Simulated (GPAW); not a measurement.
# Fe3Ge (Pm-3m): the Ge K absorption edge

What does one-electron theory with a core hole give for the Ge K edge of Fe3Ge (Pm-3m)?

Calculated with GPAW 26.7.0; X-ray absorption from dipole matrix elements to empty bands, plane-wave PAW LDA.

**1. Starting point**

The structure is cubic, space group Pm-3m (No. 221). Conventional cell: a = 3.661 Å, b = 3.661 Å, c = 3.661 Å, α = 90.00°, β = 90.00°, γ = 90.00°. Ge has 12 Fe at 2.59 Å nearest. Fe has 8 Fe at 2.59 Å and 4 Ge at 2.59 Å nearest. Farther neighbours are not listed.

As a file:

```cif
data_structure
_symmetry_space_group_name_H-M 'Pm-3m'
_symmetry_Int_Tables_number 221
_cell_length_a 3.6605
_cell_length_b 3.6605
_cell_length_c 3.6605
_cell_angle_alpha 90.000
_cell_angle_beta 90.000
_cell_angle_gamma 90.000
_cell_volume 49.05
loop_
_atom_site_label
_atom_site_type_symbol
_atom_site_symmetry_multiplicity
_atom_site_Wyckoff_symbol
_atom_site_fract_x
_atom_site_fract_y
_atom_site_fract_z
_atom_site_occupancy
Ge1 Ge 1 a 0.00000 0.00000 0.00000 1
Fe1 Fe 3 c 0.50000 0.00000 0.50000 1
```

**2. The field without a hole**

A plain self-consistent run shows whether there is a gap and which moments survive; both decide the set-up of the core-hole run.

Contents of scf.py:

```python
import numpy as np
from ase import Atoms
from ase.parallel import parprint, paropen
from gpaw import GPAW, PW, FermiDirac, Mixer, MixerDif, setup_paths
from gpaw.test import gen
setup_paths.insert(0, '.')
gen('Ge', name='nch1s', xcname='LDA', corehole=(1, 0, 0), write_xml=True)
from gpaw.mpi import world
world.barrier()

atoms = Atoms('GeFe3',
    cell=[[3.66050052, 0, 0],
     [0, 3.66050052, 0],
     [0, 0, 3.66050052]],
    scaled_positions=[[0, 0, 0],
     [0.5, 0, 0.5],
     [0.5, 0.5, 0],
     [0, 0.5, 0.5]],
    magmoms=[0.0, 4.0, 4.0, 4.0],
    pbc=True)
atoms.calc = calc = GPAW(legacy_gpaw=True, mode=PW(430, force_complex_dtype=True), xc='LDA', setups={0: 'nch1s'},
    kpts={'size': (7, 7, 7), 'gamma': True}, occupations=FermiDirac(0.05),
    charge=0, mixer=MixerDif(0.05, 8, 50), maxiter=150,
    convergence={'density': 0.0001, 'eigenstates': 1e-6}, txt='scf.txt')
energy = atoms.get_potential_energy() + calc.get_reference_energy()
ef = calc.get_fermi_level()
out = dict(energy=energy, fermi=ef, forces=atoms.get_forces().tolist(), magmoms=atoms.get_magnetic_moments().tolist())
parprint(f'all-electron energy {energy:.4f} eV, Fermi level {ef:.4f} eV')
ev = np.array([[calc.get_eigenvalues(k, s) for k in range(len(calc.get_ibz_k_points()))] for s in range(calc.get_number_of_spins())])
out['homo'], out['lumo'], out['counts'] = ev[ev < ef].max(), ev[ev > ef].min(), sorted(set((ev < ef).sum((0, 2)).tolist()))
out['filled'] = (ev[:, 0] < ef).sum(1).tolist()
import json
with paropen('out.json', 'w') as f:
    json.dump(out, f)
```

Command:

```bash
$ OMP_NUM_THREADS=1 mpirun -n 4 gpaw python scf.py
```

Numbers of over 12 decimals in the logs are rounded to 6 here.

What it wrote:

```text
Input parameters:
  convergence: {density: 0.0001,
                eigenstates: 1e-06}
  kpts: {gamma: True,
         size: (7, 7, 7)}
  maxiter: 150
  mixer: {backend: pulay,
          beta: 0.05,
          method: difference,
          nmaxold: 8,
          weight: 50}
  mode: {ecut: 430.0,
         force_complex_dtype: True,
         name: pw}
  occupations: {fixmagmom: False,
                name: fermi-dirac,
                width: 0.05}
  setups: {0: nch1s}

Initialize ...

[... PAW data sets ...]

Reference energy: -160691.635829  # eV

Spin-polarized calculation.
Initial magnetic moment: 12.000000

[... convergence settings ...]
Symmetries present (total): 48
  [... symmetry matrices ...]

343 k-points: 7 x 7 x 7 Monkhorst-Pack grid
20 k-points in the irreducible part of the Brillouin zone
       k-points in crystal coordinates                weights
   0:     0.00000000    0.00000000    0.00000000          1/343
   1:     0.14285714    0.00000000    0.00000000          6/343
   2:     0.14285714    0.14285714    0.00000000         12/343
   3:     0.14285714    0.14285714    0.14285714          8/343
   4:     0.28571429    0.00000000    0.00000000          6/343
   5:     0.28571429    0.14285714    0.00000000         24/343
   6:     0.28571429    0.14285714    0.14285714         24/343
   7:     0.28571429    0.28571429    0.00000000         12/343
   8:     0.28571429    0.28571429    0.14285714         24/343
   9:     0.28571429    0.28571429    0.28571429          8/343
          ...
  19:     0.42857143    0.42857143    0.42857143          8/343

Wave functions: Plane wave expansion
  Cutoff energy: 430.000 eV
  Number of coefficients (min, max): 979, 1021
  Pulay-stress correction: 0.000000 eV/Ang^3 (de/decut=0.000000)
  Using FFTW library
  Wavefunction extrapolation:
    Improved wavefunction reuse through dual PAW basis

Occupation numbers: Fermi-Dirac:
  width: 0.0500  # eV

Eigensolver
   Davidson(niter=2)

Densities:
  Coarse grid: 18*18*18 grid
  Fine grid: 36*36*36 grid
  Total Charge: 0.000000

Density mixing:
  Method: difference
  Backend: pulay
  Linear mixing parameter: 0.05
  old densities: 8
  Width of damping distribution: 1.1
  Damping of long wavelength oscillations: 50

[... Hamiltonian set-up ...]
Number of atoms: 4
Number of atomic orbitals: 31
Number of bands in calculation: 28
Number of valence electrons: 28
Bands to converge: occupied

... initialized

Initializing position-dependent things.

Density initialized from atomic densities
Creating initial wave functions:
  28 bands from LCAO basis set

Positions:
   0 Ge     0.000000    0.000000    0.000000    ( 0.0000,  0.0000,  0.0000)
   1 Fe     1.830250    0.000000    1.830250    ( 0.0000,  0.0000,  4.0000)
   2 Fe     1.830250    1.830250    0.000000    ( 0.0000,  0.0000,  4.0000)
   3 Fe     0.000000    1.830250    1.830250    ( 0.0000,  0.0000,  4.0000)

Unit cell:
           periodic     x           y           z      points  spacing
  1. axis:    yes    3.660501    0.000000    0.000000    18     0.2034
  2. axis:    yes    0.000000    3.660501    0.000000    18     0.2034
  3. axis:    yes    0.000000    0.000000    3.660501    18     0.2034

  Lengths:   3.660501   3.660501   3.660501
  Angles:   90.000000  90.000000  90.000000

Effective grid spacing dv^(1/3) = 0.2034

iter:   1   -34.357364                   +12.0203
iter:   2   -35.444997   -0.53  -1.37    +9.1617
iter:   3   -35.677447   -1.29  -1.37    +6.5864
iter:   4   -35.635837   -1.45  -1.49    +6.4609
iter:   5   -35.702861   -2.07  -1.76    +6.3179
iter:   6   -35.671800   -1.75  -1.64    +6.2963
iter:   7   -35.717791   -2.56  -1.89    +6.2804
iter:   8   -35.635530   -2.02  -1.70    +6.2932
iter:   9   -35.636096   -3.19  -2.66    +6.2834
iter:  10   -35.635930c  -3.81  -2.74    +6.2769
iter:  11   -35.635948c  -4.25  -2.90    +6.2736
iter:  12   -35.636354c  -4.32  -3.06    +6.2732
iter:  13   -35.636330c  -4.90  -3.03    +6.2717
iter:  14   -35.636195c  -5.10  -3.03    +6.2677
iter:  15   -35.636226c  -5.49  -3.19    +6.2677
iter:  16   -35.636112c  -5.34  -3.14    +6.2678
iter:  17   -35.636068c  -5.16  -3.39    +6.2679
iter:  18   -35.636064c  -6.08c -4.34c   +6.2680

Converged after 18 iterations.

Dipole moment: (-0.000000, -0.000000, 0.000000) |e|*Ang

Total magnetic moment: (0.000000, 0.000000, 6.267984)
Local magnetic moments:
   0 Ge ( 0.000000,  0.000000, -0.067590)
   1 Fe ( 0.000000,  0.000000,  2.088286)
   2 Fe ( 0.000000,  0.000000,  2.088286)
   3 Fe ( 0.000000,  0.000000,  2.088286)

Energy contributions relative to reference atoms: (reference = -160691.635829)

Kinetic:        +30.241024
Potential:      -24.599975
External:        +0.000000
XC:             -41.639521
Entropy (-ST):   -0.030048
Local:           +0.377432
SIC:             +0.000000
--------------------------
Free energy:    -35.651087
Extrapolated:   -35.636064

Spin contamination: 0.184887 electrons
Showing only first 2 kpts
                      Up                     Down
 Kpt  Band  Eigenvalues  Occupancy  Eigenvalues  Occupancy
  0    12      9.12287    1.00000     10.40489    0.17581
  0    13      9.13187    1.00000     11.47727    0.00000
  0    14      9.13187    1.00000     11.47727    0.00000
  0    15      9.77713    0.99998     11.79107    0.00000

  1    12      9.13045    1.00000     10.77387    0.00013
  1    13      9.25968    1.00000     11.37414    0.00000
  1    14      9.25968    1.00000     11.47635    0.00000
  1    15      9.67374    1.00000     11.66895    0.00000

Fermi level: 10.32764

No gap
No difference between direct/indirect transitions

Forces in eV/Ang:
  0 Ge   -0.00000   -0.00000   -0.00000
  1 Fe    0.00000    0.00000    0.00000
  2 Fe    0.00000    0.00000    0.00000
  3 Fe    0.00000    0.00000    0.00000
Scalar-relativistic atomic LDA calculation for Ge (Germanium, Z=32)
Core hole in 1s state (1s occupation: 2.0)
600 radial gridpoints.
|------------------------------------------------|
|------------------------------------------------|
[... the atom generator's iteration count ...]

Energy contributions:
-------------------------
Kinetic:    +2131.696277
XC:           -76.507741
Potential:  -4150.554705
-------------------------
Total:      -2095.366170

state      eigenvalue         ekin         rmax
-----------------------------------------------
1s^2.0 :  -401.842866   515.090131        0.031
2s^2.0 :   -50.305902    98.964053        0.176
2p^6.0 :   -44.029760    96.564637        0.141
3s^2.0 :    -6.161413    22.614711        0.543
3p^6.0 :    -4.240727    20.252387        0.543
3d^10.0:    -1.086330    14.971427        0.502
4s^2.0 :    -0.438785     2.517022        1.731
4p^2.0 :    -0.148734     1.354017        2.197
-----------------------------------------------
(units: Bohr and Hartree)

Generating PAW setup
Kinetic energy of the core from tauc = 2147.271331
Cutoffs:
rc(s)=1.900
rc(p)=1.900
rc(d)=1.900
rc(vbar)=1.710
rc(comp)=1.900
rc(nct)=1.900

Kinetic energy of the core states: 2123.954199
Charge: 0.0
Core electrons: 28.0
Valence electrons: 4.0
Pseudo-core charge: 2.362372
Shape function alpha=2.770
Pseudo-electron charge 6.607509
state    eigenvalue         norm
--------------------------------
4s(2) :    -0.438785     1.111852
*s    :     0.561215
4p(2) :    -0.148734     1.010717
*p    :     0.851266
*d    :     0.000000
--------------------------------

Diagonalizing with gridspacing h=0.050

state   all-electron     PAW
-------------------------------
4s:      -0.438785    -0.439067
4p:      -0.148734    -0.148919
*d:                    0.033272
*f:                    0.068661
-------------------------------
all-electron energy -160727.2719 eV, Fermi level 10.3276 eV
```

The job ended after 12 s (4 MPI ranks of Intel Xeon Platinum 8488C (Sapphire Rapids), shared host; peak memory 0.21 GiB).

The mesh shows no gap, so the system is treated as a metal and the core electron is put at the Fermi level (neutral cell).

Site moments (μB): -0.07, 2.09, 2.09, 2.09.

**3. Spectrum without a core hole, Ge atom 1**

This cheap baseline ignores the attraction of the hole: it shows the absorber's empty states as they are in the ground state. The data set with a hole of occupation 0 only carries the core orbital.

The absorber has 12 Fe at 2.59 Å (cuboctahedral, site symmetry m-3m).

Contents of xas.py:

```python
import numpy as np
from ase import Atoms
from ase.parallel import parprint, paropen
from gpaw import GPAW, PW, FermiDirac, Mixer, MixerDif, setup_paths
from gpaw.test import gen
setup_paths.insert(0, '.')
gen('Ge', name='nch1s', xcname='LDA', corehole=(1, 0, 0), write_xml=True)
from gpaw.mpi import world
world.barrier()

atoms = Atoms('GeFe3',
    cell=[[3.66050052, 0, 0],
     [0, 3.66050052, 0],
     [0, 0, 3.66050052]],
    scaled_positions=[[0, 0, 0],
     [0.5, 0, 0.5],
     [0.5, 0.5, 0],
     [0, 0.5, 0.5]],
    magmoms=[0.0, 4.0, 4.0, 4.0],
    pbc=True)
atoms.calc = calc = GPAW(legacy_gpaw=True, mode=PW(430, force_complex_dtype=True), xc='LDA', setups={0: 'nch1s'},
    kpts={'size': (9, 9, 9), 'gamma': True}, occupations=FermiDirac(0.1),
    charge=0, mixer=MixerDif(0.05, 8, 50), maxiter=150,
    convergence={'density': 0.0001, 'eigenstates': 1e-6}, txt='scf.txt')
energy = atoms.get_potential_energy() + calc.get_reference_energy()
ef = calc.get_fermi_level()
out = dict(energy=energy, fermi=ef, forces=atoms.get_forces().tolist(), magmoms=atoms.get_magnetic_moments().tolist())
parprint(f'all-electron energy {energy:.4f} eV, Fermi level {ef:.4f} eV')
ev = np.array([[calc.get_eigenvalues(k, s) for k in range(len(calc.get_ibz_k_points()))] for s in range(calc.get_number_of_spins())])
out['homo'], out['lumo'], out['counts'] = ev[ev < ef].max(), ev[ev > ef].min(), sorted(set((ev < ef).sum((0, 2)).tolist()))
out['filled'] = (ev[:, 0] < ef).sum(1).tolist()

from ase.units import Ha
from gpaw.xas import dipole_matrix_elements
nb = int(calc.get_number_of_electrons() / 2) + 47
top = nb
nscf = calc.fixed_density(kpts={'size': (6, 6, 6), 'gamma': True},
    convergence={'eigenstates': 1.0}, txt='nscf.txt')
nscf.diagonalize_full_hamiltonian(nbands=nb)
cell = atoms.cell.array
ops = [cell.T @ U.T @ np.linalg.inv(cell.T) for U in nscf.wfs.kd.symmetry.op_scc]
E = np.arange(-25, 34, 0.1)
fwhm = np.interp(E, [4, 25], [1.96, 3.5])
Y, X, zero, highest = 0, 0, 1e9, 1e9
for spin in range(nscf.get_number_of_spins()):
    wfs = nscf.wfs
    mine = wfs.bd.get_slice()  # this rank's bands
    A = dipole_matrix_elements(wfs.setups[0])
    eps = np.zeros((wfs.kd.nibzkpts, nb))
    d = np.zeros((3, A.shape[1], wfs.kd.nibzkpts, nb), complex)
    for kpt in wfs.kpt_u:
        if kpt.s == spin and 0 in kpt.P_ani:
            eps[kpt.k, mine] = kpt.eps_n * Ha
            d[:, :, kpt.k, mine] = (kpt.weight * wfs.nspins / 2) ** 0.5 * np.inner(A, kpt.P_ani[0])
    world.sum(eps)
    world.sum(d)
    T = np.einsum('amkn,bmkn->abkn', d, d.conj()).real
    T = sum(np.einsum('ai,ijkn,bj->abkn', R, T, R) for R in ops) / len(ops)
    empty = eps > ef
    zero, highest = min(zero, eps[empty].min()), min(highest, eps[:, top - 1].min())
    lines = [(eps, T, empty)] if spin == 0 else lines + [(eps, T, empty)]
for eps, T, empty in lines:
    f = np.einsum('aakn->akn', T).reshape(3, -1)
    x = eps.ravel() - zero
    w = np.interp(x, E, fwhm) / 2.35482
    g = np.exp(-0.5 * ((E[:, None] - x) / w) ** 2) / (w * (2 * np.pi) ** 0.5)
    Y = Y + (f * empty.ravel()) @ g.T
    X = X + (f * ~empty.ravel()) @ g.T
out.update(E=E.round(2).tolist(), xas=Y.tolist(), xes=X.tolist(), zero=zero, valid=highest - zero, nk=len(eps), nb=nb)
for i in range(0, len(E), 10):
    parprint(f'{E[i]:7.2f}', *(f'{v:10.3e}' for v in Y[:, i]))
import json
with paropen('out.json', 'w') as f:
    json.dump(out, f)
```

Command:

```bash
$ OMP_NUM_THREADS=1 mpirun -n 4 gpaw python xas.py
```

What it wrote:

```text
Input parameters:
  convergence: {density: 0.0001,
                eigenstates: 1e-06}
  kpts: {gamma: True,
         size: (9, 9, 9)}
  maxiter: 150
  mixer: {backend: pulay,
          beta: 0.05,
          method: difference,
          nmaxold: 8,
          weight: 50}
  mode: {ecut: 430.0,
         force_complex_dtype: True,
         name: pw}
  occupations: {fixmagmom: False,
                name: fermi-dirac,
[...]
4s:      -0.438785    -0.439067
4p:      -0.148734    -0.148919
*d:                    0.033272
*f:                    0.068661
-------------------------------
all-electron energy -160727.2704 eV, Fermi level 10.2898 eV
 -25.00 5.057e-205 5.057e-205 5.057e-205
 -24.00 1.175e-189 1.175e-189 1.175e-189
 -23.00 6.455e-175 6.455e-175 6.455e-175
 -22.00 8.382e-161 8.382e-161 8.382e-161
[...]
32.00  1.862e-07  1.862e-07  1.862e-07
  33.00  2.174e-07  2.174e-07  2.174e-07
[key lines of the parts left out:]
Converged after 20 iterations.
Dipole moment: (-0.000000, -0.000000, 0.000000) |e|*Ang
Free energy:    -35.697056
Fermi level: 10.28982
```

Run time: 39 s. Hardware: 4 MPI ranks; peak memory 0.35 GiB; 2.6 min of CPU time.

The Ge K spectrum, Ge atom 1, no core hole (energy from the lowest empty level; intensity scaled to a mean of 1 over the first 20 eV):

| E (eV) | intensity |
| --- | --- |
| -2.0 | 0.01 |
| -1.4 | 0.03 |
| -0.8 | 0.12 |
| -0.2 | 0.29 |
| 0.4 | 0.50 |
| 1.0 | 0.69 |
| 1.6 | 0.86 |
| 2.2 | 0.97 |
| 2.8 | 0.97 |
| 3.4 | 0.87 |
| 4.0 | 0.74 |
| 4.6 | 0.63 |
| 5.2 | 0.57 |
| 5.8 | 0.60 |
| 6.4 | 0.78 |
| 7.0 | 1.08 |
| 7.6 | 1.40 |
| 8.2 | 1.59 |
| 8.8 | 1.60 |
| 9.4 | 1.49 |
| 10.0 | 1.41 |
| 10.6 | 1.45 |
| 11.2 | 1.55 |
| 11.8 | 1.57 |
| 12.4 | 1.42 |
| 13.0 | 1.15 |
| 13.6 | 0.91 |
| 14.2 | 0.80 |
| 14.8 | 0.81 |
| 15.4 | 0.87 |
| 16.0 | 0.92 |
| 16.6 | 0.91 |
| 17.2 | 0.86 |
| 17.8 | 0.79 |
| 18.4 | 0.75 |
| 19.0 | 0.75 |
| 19.6 | 0.79 |
| 20.2 | 0.85 |
| 20.8 | 0.90 |
| 21.4 | 0.92 |
| 22.0 | 0.90 |
| 22.6 | 0.84 |
| 23.2 | 0.77 |
| 23.8 | 0.70 |
| 24.4 | 0.67 |
| 25.0 | 0.65 |
| 25.6 | 0.67 |
| 26.2 | 0.69 |
| 26.8 | 0.71 |
| 27.4 | 0.72 |
| 28.0 | 0.71 |
| 28.6 | 0.70 |
| 29.2 | 0.69 |
| 29.8 | 0.67 |
| 30.4 | 0.66 |
| 31.0 | 0.64 |
| 31.6 | 0.64 |

Main maxima below 30 eV (height): 2.4 eV (0.98), 8.6 eV (1.62), 11.6 eV (1.58), 16.2 eV (0.92), 21.4 eV (0.92) and 27.4 eV (0.72). A K edge sees empty p states on the absorber.

The same matrix elements for filled bands give the Ge K emission of Ge atom 1 (ground-state approximation; energy from the lowest empty level, largest value 1):

| E (eV) | emission |
| --- | --- |
| -24.00 | 0.00 |
| -23.25 | 0.00 |
| -22.50 | 0.00 |
| -21.75 | 0.00 |
| -21.00 | 0.00 |
| -20.25 | 0.00 |
| -19.50 | 0.00 |
| -18.75 | 0.00 |
| -18.00 | 0.00 |
| -17.25 | 0.00 |
| -16.50 | 0.00 |
| -15.75 | 0.00 |
| -15.00 | 0.00 |
| -14.25 | 0.00 |
| -13.50 | 0.00 |
| -12.75 | 0.00 |
| -12.00 | 0.00 |
| -11.25 | 0.01 |
| -10.50 | 0.01 |
| -9.75 | 0.01 |
| -9.00 | 0.01 |
| -8.25 | 0.04 |
| -7.50 | 0.14 |
| -6.75 | 0.36 |
| -6.00 | 0.65 |
| -5.25 | 0.87 |
| -4.50 | 0.99 |
| -3.75 | 0.96 |
| -3.00 | 0.74 |
| -2.25 | 0.46 |
| -1.50 | 0.30 |
| -0.75 | 0.19 |
| 0.00 | 0.08 |
| 0.75 | 0.02 |
| 1.50 | 0.00 |
| 2.25 | 0.00 |
| 3.00 | 0.00 |

Emission maxima: -4.2 eV (1.00).

**4. Supercell without a hole, the energy reference**

The photon energy needs a difference of total energies, so the cell and mesh of the coming hole run are first run without a hole.

Changes to scf.py since step 2:

```diff
@@ -10,14 +10,26 @@
 
-atoms = Atoms('GeFe3',
-    cell=[[3.66050052, 0, 0],
-     [0, 3.66050052, 0],
-     [0, 0, 3.66050052]],
+atoms = Atoms('Ge4Fe12',
+    cell=[[3.66050052, 3.66050052, 3.66050052],
+     [-3.66050052, 3.66050052, -3.66050052],
+     [-3.66050052, -3.66050052, 3.66050052]],
     scaled_positions=[[0, 0, 0],
+     [0, 0.5, 0.5],
      [0.5, 0, 0.5],
      [0.5, 0.5, 0],
-     [0, 0.5, 0.5]],
-    magmoms=[0.0, 4.0, 4.0, 4.0],
+     [0.25, 0.75, 0],
+     [0.25, 0.25, 0.5],
+     [0.75, 0.75, 0.5],
+     [0.75, 0.25, 0],
+     [0.25, 0, 0.75],
+     [0.25, 0.5, 0.25],
+     [0.75, 0, 0.25],
+     [0.75, 0.5, 0.75],
+     [0.5, 0.25, 0.25],
+     [0.5, 0.75, 0.75],
+     [0, 0.25, 0.75],
+     [0, 0.75, 0.25]],
+    magmoms=[0.0, 0.0, 0.0, 0.0, 4.0, 4.0, 4.0, 4.0, 4.0, 4.0, 4.0, 4.0, 4.0, 4.0, 4.0, 4.0],
     pbc=True)
 atoms.calc = calc = GPAW(legacy_gpaw=True, mode=PW(430, force_complex_dtype=True), xc='LDA', setups={0: 'nch1s'},
-    kpts={'size': (7, 7, 7), 'gamma': True}, occupations=FermiDirac(0.05),
+    kpts={'size': (4, 4, 4), 'gamma': True}, occupations=FermiDirac(0.1),
     charge=0, mixer=MixerDif(0.05, 8, 50), maxiter=150,
```

Command:

```bash
$ OMP_NUM_THREADS=1 mpirun -n 4 gpaw python scf.py
```

What it wrote:

```text
Input parameters:
  convergence: {density: 0.0001,
                eigenstates: 1e-06}
  kpts: {gamma: True,
         size: (4, 4, 4)}
  maxiter: 150
  mixer: {backend: pulay,
          beta: 0.05,
          method: difference,
          nmaxold: 8,
          weight: 50}
  mode: {ecut: 430.0,
         force_complex_dtype: True,
         name: pw}
  occupations: {fixmagmom: False,
                name: fermi-dirac,
[...]
4s(2) :    -0.438785     1.111852
*s    :     0.561215
4p(2) :    -0.148734     1.010717
*p    :     0.851266
*d    :     0.000000
--------------------------------

Diagonalizing with gridspacing h=0.050

state   all-electron     PAW
-------------------------------
4s:      -0.438785    -0.439067
4p:      -0.148734    -0.148919
*d:                    0.033272
*f:                    0.068661
-------------------------------
all-electron energy -642909.1017 eV, Fermi level 10.2940 eV
[key lines of the parts left out:]
Converged after 23 iterations.
Dipole moment: (0.000000, -0.000000, 0.000000) |e|*Ang
Free energy:   -142.800288
Fermi level: 10.29404
```

Elapsed: 62 s, on 4 MPI ranks; peak memory 0.54 GiB; 4.1 min of CPU time.

Reference energy: -642909.102 eV with the cores included.

(Part 1 of 3 ends here.)

[Banner, clock and machine lines of the logs are left out without a mark of their own.]

[Logs are printed without paths, hosts, clocks, repeated set-up lines and the standing remarks that a program may print on its own settings, such as how far it seeks lower states.]

[Hosts, paths, dates, database ids (printed as entryN), source tags and the programs' standing remarks are cut or masked in the printed files.]

[Lists of maxima count a maximum above −3 eV only where it reaches 4 % of the highest in the window and stands out from its surroundings by 2 % of it (1.5 % where it reaches 55 %); shoulders and weaker maxima are passed over, and of the rest the first, up to two pre-edge ones and the few strongest are named.]
